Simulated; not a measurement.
# Stretching the linear Co chain, part 2 of 3

Wanted: energy, moment and open channels of the linear Co chain from 12 % compression to 30 % stretch.

DFT PBE, plane waves, PAW; relaxation of a chain's period (the session's first sound run).

So far, absolute moment (μB): step 2 (relaxation of atoms and period) 2.27.

### Step 3. The chain at a fixed length, period over the relaxed period 0.88, k-mesh 1×1×41

This step: DFT PBE, plane waves, PAW; channels and complex bands of a perfect chain.

The period is set to 0.88 times the relaxed one: shorter bonds widen the bands.

The cell differs from the one that the last finished run ended in (c 2.224 → 1.957 Å).

The input, input.yaml:

```yaml
crystal:
  lattice:
    - [7.5, 0.0, 0.0]
    - [0.0, 7.5, 0.0]
    - [0.0, 0.0, 1.9570488673]
  atoms:
    - { symbol: Co, position: [0.5, 0.5, 0.0], spin: 2.06 }
magnetization:
  spin_polarized: true
kpoints:
  mp_grid: { grid: [1, 1, 41] }
scf:
  occupations: { method: fermi_dirac, width: 0.05 }
hamiltonian:
  xc: pbe
output:
  transmission:
    e_range: [-2, 2]
    de: 0.035
    kmesh: [1, 1]
    reduced_basis: true
    leads: [[0, 0]]
  stress: true
```

Started as:

```sh
dft run input.yaml --threads 4 --pin off --max-ram 8192MiB --backend cpu --events-out ev --progress --plain --runs-dir out
```

Numbers of over 12 decimals in the logs are rounded to 6 here.

The program printed:

```text
[...]
Crystal: 1 atoms, lattice volume = 110.084 Å³
Basis set: ecut = 420 eV, 2119 PW (Γ)
Bands: 14, of which v1, the nominal top of the filled ones, is band 9 counted from 1 (8 counted from 0)
Symmetry: 16 space group operations
[...]
k-points: 21 of 41
[...]
Starting moments: Σ|m| = 2.06 μB on 1 of 1 site
[...]
SCF iter   1: F=—  HF=-5121.131955 eV  |F-HF|=—  |Δ(HF+E_count)|=         —  Δρ=2.81e-2 (↑2.81e-2 ↓1.23e-2)  dr2=1.18e0  dr2_m=2.63e-1  M=2.237 μB ∫|m|=2.244 μB  β_m=0.30  ethr=3.10e-3  ⟨swp⟩=5.3  Hψ=3424  notcnv=0
[...]
SCF iter   9: F=-5122.735005 eV  HF=-5122.735005 eV  |F-HF|=4.32e-10  |Δ(HF+E_count)|=   1.66e-8  Δρ=1.23e-6 (↑6.54e-7 ↓1.23e-6)  dr2=1.52e-9  dr2_m=4.73e-10  M=2.107 μB ∫|m|=2.124 μB  ethr=3.20e-10  ⟨swp⟩=4.9  Hψ=2677  notcnv=0
SCF 1 converged in 9 iterations: F = -5122.735005 eV  dr2 = 1.52e-9
[...]
transmission: 6 of 36 steps passed
transmission: 9 of 36 steps passed
[...]
transmission: 36 of 36 steps passed
SCF converged after 9 iterations
Magnetization: 2.1074 μB (9.5537 up, 7.4463 down)
Absolute magnetization: 2.1238 μB (∫|ρ↑−ρ↓|, with the PAW one-centre terms)
[...]
Per-site moments (μB) at R_I (Å): [(1.882532, 0.807283)]
Free energy (F): -5122.735005 eV
[...]
Internal energy: -5122.718759 eV  (E = F + TS)
E sigma→0 (E₀):  -5122.726882 eV
Entropy (-TS):   -0.016246 eV (-16.246 meV/atom)
Fermi energy:    -2.339900 eV
[...]
--- Stress (GPa, compression-positive) ---
       -0.130774       0.000000       0.000000
        0.000000      -0.130774       0.000000
        0.000000       0.000000       8.140154
  P = ⅓ Tr σ = 2.6262 GPa (26.262 kbar)
--- Band table (eV; the first three rows and the last of 42) ---
  k-point 0 ↑: bands = [... 5 lower, -4.9675, -4.9655, -4.9086, -2.4699, -2.4699, -0.4773, -0.4773, 1.8358, ... 1 higher]
  k-point 1 ↑: bands = [... 5 lower, -4.9617, -4.9597, -4.8909, -2.5250, -2.5250, -0.4212, -0.4212, 1.8585, ... 1 higher]
  k-point 2 ↑: bands = [... 5 lower, -4.9443, -4.9424, -4.8379, -2.6756, -2.6756, -0.2666, -0.2666, 1.9265, ... 1 higher]
  k-point 20 ↓: bands = [... 5 lower, -4.9936, -1.7506, -1.7502, -0.5264, 3.5331, 8.4887, 9.6445, 9.6445, ... 1 higher]
--- Transmission ---
  basis      : 497 plane waves across, 3 finite elements along
  points     : 1, standing for a mesh of 1 x 1
  filling    : by the input's occupations and mesh, since the crystals that have channels conduct as metals do. If one of these is a semiconductor, that mesh has misplaced its level
  energies   : 115 from -2.000000 to 1.990000 eV about the Fermi level, 0.035000 eV apart; the leads are filled to 0.000000 eV, and channels, transmission and decay are at -0.005000 eV
  crystal 0  : Co1, at the sites [0, 0], period 1.9570 Å: whole cells are its period
    offset         : up to 0.0000 Å between an atom of the period and one for which it stands
    filled         : 0.8 meV under the level at which it is neutral
    channels       : 1.000000e0 up, 6.000000e0 down
    conductance    : 4.8300e14 S/m² at 300 K; may be off by some 0.0 % by where its bands' edges are placed, 0.0 % from the distance to neutral
```

Run time: 20 s. Hardware: 4 threads of Arm Neoverse V1, shared host; peak memory 0.46 GiB; 69 s of CPU time.

This step gave:

* energy at zero smearing: -5122.7269 eV
* total moment: 2.107 μB
* absolute moment: 2.124 μB
* channels at the energy nearest the Fermi level, spin up: 1
* channels at the energy nearest the Fermi level, spin down: 6
* conductance of the lead as this run defines it: 3.507 G₀
* band gap: 0 eV

Open channels of the lead against energy, zero at the Fermi level:

```tsv
energy (eV)	spin up	spin down
-2.000	6	3
-1.895	6	3
-1.790	6	3
-1.685	6	3
-1.615	6	4
-1.510	4	4
-1.405	4	4
-1.300	4	4
-1.195	4	4
-1.090	4	4
-0.985	4	4
-0.915	4	4
-0.810	4	4
-0.705	4	4
-0.600	4	6
-0.495	4	6
-0.390	4	6
-0.285	4	6
-0.215	3	6
-0.110	1	6
-0.005	1	6
0.100	1	6
0.205	1	6
0.310	1	6
0.415	1	6
0.485	1	6
0.590	1	6
0.695	1	4
0.800	1	4
0.905	1	4
1.010	1	4
1.115	1	4
1.185	1	4
1.290	1	4
1.395	1	4
1.500	1	4
1.605	1	4
1.710	1	4
1.815	1	4
1.885	3	3
```

Site moment by atom:

```tsv
atom	site moment (μB)
Co1	1.88
```

At the computed energy nearest the Fermi level there are 1 spin-up and 6 spin-down channels, and the thermal average gives 3.51 G₀.

### Step 4. At a set period, period over the relaxed period 0.92, k-mesh 1×1×40

The period is set to 0.92 times the relaxed one: shorter bonds widen the bands.

The cell differs from the one that the last finished run ended in (c 1.957 → 2.046 Å).

Edit input.yaml of step 3 so:

```diff
@@ -4,3 +4,3 @@
     - [0.0, 7.5, 0.0]
-    - [0.0, 0.0, 1.9570488673]
+    - [0.0, 0.0, 2.046005634]
   atoms:
@@ -10,3 +10,3 @@
 kpoints:
-  mp_grid: { grid: [1, 1, 41] }
+  mp_grid: { grid: [1, 1, 40] }
 scf:
```

The program printed:

```text
[...]
Crystal: 1 atoms, lattice volume = 115.088 Å³
Basis set: ecut = 420 eV, 2247 PW (Γ)
Bands: 14, of which v1, the nominal top of the filled ones, is band 9 counted from 1 (8 counted from 0)
Symmetry: 16 space group operations
[...]
k-points: 21 of 40
[...]
Starting moments: Σ|m| = 2.06 μB on 1 of 1 site
[...]
--- Transmission ---
  basis      : 497 plane waves across, 3 finite elements along
  points     : 1, standing for a mesh of 1 x 1
[...]
crystal 0  : Co1, at the sites [0, 0], period 2.0460 Å: whole cells are its period
[...]
filled         : 3.3 meV over the level at which it is neutral
    channels       : 1.000000e0 up, 6.000000e0 down
[...]
[key lines of the parts left out:]
SCF converged after 10 iterations
Magnetization: 2.1504 μB (9.5752 up, 7.4248 down)
Free energy (F): -5122.916725 eV
Fermi energy:    -2.371937 eV
P = ⅓ Tr σ = 1.1347 GPa (11.347 kbar)
```

Elapsed: 18 s, on 4 threads; peak memory 0.46 GiB.

At the computed energy nearest the Fermi level there are 1 spin-up and 6 spin-down channels, and the thermal average gives 3.50 G₀.

### Step 5. At a set period, period over the relaxed period 0.96, k-mesh 1×1×38

The period is set to 0.96 times the relaxed one: shorter bonds widen the bands.

The cell differs from the one that the last finished run ended in (c 2.046 → 2.135 Å).

Edit input.yaml of step 4 so:

```diff
@@ -4,3 +4,3 @@
     - [0.0, 7.5, 0.0]
-    - [0.0, 0.0, 2.046005634]
+    - [0.0, 0.0, 2.1349624007]
   atoms:
@@ -10,3 +10,3 @@
 kpoints:
-  mp_grid: { grid: [1, 1, 40] }
+  mp_grid: { grid: [1, 1, 38] }
 scf:
```

The program printed:

```text
[...]
Crystal: 1 atoms, lattice volume = 120.092 Å³
Basis set: ecut = 420 eV, 2351 PW (Γ)
Bands: 14, of which v1, the nominal top of the filled ones, is band 9 counted from 1 (8 counted from 0)
Symmetry: 16 space group operations
[...]
k-points: 20 of 38
[...]
Starting moments: Σ|m| = 2.06 μB on 1 of 1 site
[...]
--- Transmission ---
  basis      : 497 plane waves across, 3 finite elements along
  points     : 1, standing for a mesh of 1 x 1
[...]
crystal 0  : Co1, at the sites [0, 0], period 2.1350 Å: whole cells are its period
[...]
filled         : 1.4 meV over the level at which it is neutral
    channels       : 1.000000e0 up, 4.000000e0 down
[...]
[key lines of the parts left out:]
SCF converged after 2 iterations
Magnetization: 2.2107 μB (9.6054 up, 7.3946 down)
Free energy (F): -5123.006021 eV
Fermi energy:    -2.311366 eV
P = ⅓ Tr σ = 0.6913 GPa (6.913 kbar)
```

The job ended after 53 s (4 threads; peak memory 0.51 GiB).

At the computed energy nearest the Fermi level there are 1 spin-up and 4 spin-down channels, and the thermal average gives 2.51 G₀.

For the conductance of the lead as this run defines it, step 3 gave 3.51 G₀; this run, with period over the relaxed period 0.96 and k-mesh 1×1×38, gives 2.51 G₀ (-29 %).

### Step 6. At a set period, period over the relaxed period 1, k-mesh 1×1×36

The period is set to 1.0 times the relaxed one, as the point of reference.

Edit input.yaml of step 5 so:

```diff
@@ -4,3 +4,3 @@
     - [0.0, 7.5, 0.0]
-    - [0.0, 0.0, 2.1349624007]
+    - [0.0, 0.0, 2.2239191674]
   atoms:
@@ -10,3 +10,3 @@
 kpoints:
-  mp_grid: { grid: [1, 1, 38] }
+  mp_grid: { grid: [1, 1, 36] }
 scf:
```

The program printed:

```text
[...]
Crystal: 1 atoms, lattice volume = 125.095 Å³
Basis set: ecut = 420 eV, 2463 PW (Γ)
Bands: 14, of which v1, the nominal top of the filled ones, is band 9 counted from 1 (8 counted from 0)
Symmetry: 16 space group operations
[...]
k-points: 19 of 36
[...]
Starting moments: Σ|m| = 2.06 μB on 1 of 1 site
[...]
--- Transmission ---
  basis      : 497 plane waves across, 3 finite elements along
  points     : 1, standing for a mesh of 1 x 1
[...]
crystal 0  : Co1, at the sites [0, 0], period 2.2239 Å: whole cells are its period
[...]
filled         : 1.1 meV under the level at which it is neutral
    channels       : 1.000000e0 up, 4.000000e0 down
[...]
[key lines of the parts left out:]
SCF converged after 15 iterations
Magnetization: 2.2701 μB (9.6350 up, 7.3650 down)
Free energy (F): -5123.039201 eV
Fermi energy:    -2.383517 eV
P = ⅓ Tr σ = -0.0787 GPa (-0.787 kbar)
```

The job ended after 30 s (4 threads; peak memory 0.5 GiB).

Table of open channels of the lead by energy, zero at the Fermi level:

```tsv
energy (eV)	spin up	spin down
-2.00	4	1
-1.90	5	1
-1.79	5	1
-1.69	5	1
-1.58	5	1
-1.48	5	3
-1.37	5	3
-1.23	4	3
-1.12	4	3
-1.02	3	3
-0.92	1	4
-0.81	1	5
-0.70	1	5
-0.60	1	5
-0.49	1	5
-0.39	1	5
-0.28	1	5
-0.18	1	5
-0.07	1	4
-0.01	1	4
0.07	1	4
0.17	1	4
0.28	1	4
0.38	1	5
0.48	1	5
0.59	1	5
0.69	1	5
0.80	1	5
0.91	1	5
1.01	1	5
1.11	1	4
1.22	1	1
1.36	1	1
1.47	1	1
1.57	1	1
1.68	1	1
1.78	1	1
1.89	1	1
1.99	3	1
```

At the computed energy nearest the Fermi level there are 1 spin-up and 4 spin-down channels, and the thermal average gives 2.50 G₀.

For the conductance of the lead as this run defines it, step 3 gave 3.51 G₀; this run, with period over the relaxed period 1 and k-mesh 1×1×36, gives 2.50 G₀ (-29 %).

### Step 7. The chain at a fixed length, period over the relaxed period 1.04, k-mesh 1×1×35

The period is set to 1.04 times the relaxed one: longer bonds narrow the bands.

The cell differs from the one that the last finished run ended in (c 2.224 → 2.313 Å).

Edit input.yaml of step 6 so:

```diff
@@ -4,3 +4,3 @@
     - [0.0, 7.5, 0.0]
-    - [0.0, 0.0, 2.2239191674]
+    - [0.0, 0.0, 2.3128759341]
   atoms:
@@ -10,3 +10,3 @@
 kpoints:
-  mp_grid: { grid: [1, 1, 36] }
+  mp_grid: { grid: [1, 1, 35] }
 scf:
```

The program printed:

```text
[...]
Crystal: 1 atoms, lattice volume = 130.099 Å³
Basis set: ecut = 420 eV, 2527 PW (Γ)
Bands: 14, of which v1, the nominal top of the filled ones, is band 9 counted from 1 (8 counted from 0)
Symmetry: 16 space group operations
[...]
k-points: 18 of 35
[...]
Starting moments: Σ|m| = 2.06 μB on 1 of 1 site
[...]
--- Transmission ---
  basis      : 497 plane waves across, 3 finite elements along
  points     : 1, standing for a mesh of 1 x 1
[...]
crystal 0  : Co1, at the sites [0, 0], period 2.3129 Å: whole cells are its period
[...]
filled         : 2.4 meV over the level at which it is neutral
    channels       : 1.000000e0 up, 4.000000e0 down
[...]
[key lines of the parts left out:]
SCF converged after 10 iterations
Magnetization: 2.3025 μB (9.6513 up, 7.3487 down)
Free energy (F): -5123.013739 eV
Fermi energy:    -2.437411 eV
P = ⅓ Tr σ = -0.6197 GPa (-6.197 kbar)
```

It took 29 s on 4 threads; peak memory 0.49 GiB.

At the computed energy nearest the Fermi level there are 1 spin-up and 4 spin-down channels, and the thermal average gives 2.50 G₀. The change of length costs 0.026 eV a cell and leaves an absolute moment of 2.32 μB a cell.

Between step 3 and this run (period over the relaxed period 1.04 and k-mesh 1×1×35) the value for the conductance of the lead as this run defines it moves from 3.51 G₀ to 2.50 G₀ (-29 %).

### Step 8. At a set period, period over the relaxed period 1.08, k-mesh 1×1×34

The period is set to 1.08 times the relaxed one: longer bonds narrow the bands.

The cell differs from the one that the last finished run ended in (c 2.313 → 2.402 Å).

Edit input.yaml of step 7 so:

```diff
@@ -4,3 +4,3 @@
     - [0.0, 7.5, 0.0]
-    - [0.0, 0.0, 2.3128759341]
+    - [0.0, 0.0, 2.4018327008]
   atoms:
@@ -10,3 +10,3 @@
 kpoints:
-  mp_grid: { grid: [1, 1, 35] }
+  mp_grid: { grid: [1, 1, 34] }
 scf:
```

The program printed:

```text
[...]
Crystal: 1 atoms, lattice volume = 135.103 Å³
Basis set: ecut = 420 eV, 2625 PW (Γ)
Bands: 14, of which v1, the nominal top of the filled ones, is band 9 counted from 1 (8 counted from 0)
Symmetry: 16 space group operations
[...]
k-points: 18 of 34
[...]
Starting moments: Σ|m| = 2.06 μB on 1 of 1 site
[...]
--- Transmission ---
  basis      : 497 plane waves across, 3 finite elements along
  points     : 1, standing for a mesh of 1 x 1
[...]
crystal 0  : Co1, at the sites [0, 0], period 2.4018 Å: whole cells are its period
[...]
filled         : 1.3 meV over the level at which it is neutral
    channels       : 1.000000e0 up, 4.000000e0 down
[...]
[key lines of the parts left out:]
SCF converged after 10 iterations
Magnetization: 2.3238 μB (9.6619 up, 7.3381 down)
Free energy (F): -5122.947174 eV
Fermi energy:    -2.483731 eV
P = ⅓ Tr σ = -0.9748 GPa (-9.748 kbar)
```

Elapsed: 30 s, on 4 threads; peak memory 0.51 GiB.

At the computed energy nearest the Fermi level there are 1 spin-up and 4 spin-down channels, and the thermal average gives 2.50 G₀. The change of length costs 0.093 eV a cell and leaves an absolute moment of 2.35 μB a cell.

For the conductance of the lead as this run defines it, step 3 gave 3.51 G₀; this run, with period over the relaxed period 1.08 and k-mesh 1×1×34, gives 2.50 G₀ (-29 %).

### Step 9. The chain at a fixed length, period over the relaxed period 1.13, k-mesh 1×1×32

The period is set to 1.13 times the relaxed one: longer bonds narrow the bands.

The cell differs from the one that the last finished run ended in (c 2.402 → 2.513 Å).

Edit input.yaml of step 8 so:

```diff
@@ -4,3 +4,3 @@
     - [0.0, 7.5, 0.0]
-    - [0.0, 0.0, 2.4018327008]
+    - [0.0, 0.0, 2.5130286592]
   atoms:
@@ -10,3 +10,3 @@
 kpoints:
-  mp_grid: { grid: [1, 1, 34] }
+  mp_grid: { grid: [1, 1, 32] }
 scf:
```

The program printed:

```text
[...]
Crystal: 1 atoms, lattice volume = 141.358 Å³
Basis set: ecut = 420 eV, 2769 PW (Γ)
Bands: 14, of which v1, the nominal top of the filled ones, is band 9 counted from 1 (8 counted from 0)
Symmetry: 16 space group operations
[...]
k-points: 17 of 32
[...]
Starting moments: Σ|m| = 2.06 μB on 1 of 1 site
[...]
--- Transmission ---
  basis      : 497 plane waves across, 4 finite elements along
  points     : 1, standing for a mesh of 1 x 1
[...]
crystal 0  : Co1, at the sites [0, 0], period 2.5130 Å: whole cells are its period
[...]
filled         : 19.7 meV under the level at which it is neutral
    channels       : 1.000000e0 up, 2.000000e0 down
[...]
[key lines of the parts left out:]
SCF converged after 2 iterations
Magnetization: 2.3217 μB (9.6608 up, 7.3392 down)
Free energy (F): -5122.830551 eV
Fermi energy:    -2.462881 eV
P = ⅓ Tr σ = -1.1512 GPa (-11.512 kbar)
```

Run time: 72 s. Hardware: 4 threads; peak memory 0.61 GiB; 4.3 min of CPU time.

Open channels of the lead against energy, zero at the Fermi level:

```tsv
energy (eV)	spin up	spin down
-2.000	4	1
-1.790	3	1
-1.615	4	1
-1.405	1	1
-1.195	1	1
-0.985	1	3
-0.810	1	3
-0.600	1	2
-0.390	1	5
-0.215	1	2
-0.005	1	2
0.205	1	4
0.415	1	3
0.590	1	5
0.800	1	2
1.010	1	1
1.185	1	1
1.395	1	1
1.605	1	1
1.815	1	1
```

At the computed energy nearest the Fermi level there are 1 spin-up and 2 spin-down channels, and the thermal average gives 1.54 G₀. The change of length costs 0.208 eV a cell and leaves an absolute moment of 2.36 μB a cell.

(Continued in part 3 of 3.)

[Logs are printed without paths, hosts, clocks, repeated set-up lines and the standing remarks that a program may print on its own settings, such as how far it seeks lower states.]

[Hosts, paths, dates, database ids (printed as entryN), source tags and the programs' standing remarks are cut or masked in the printed files.]
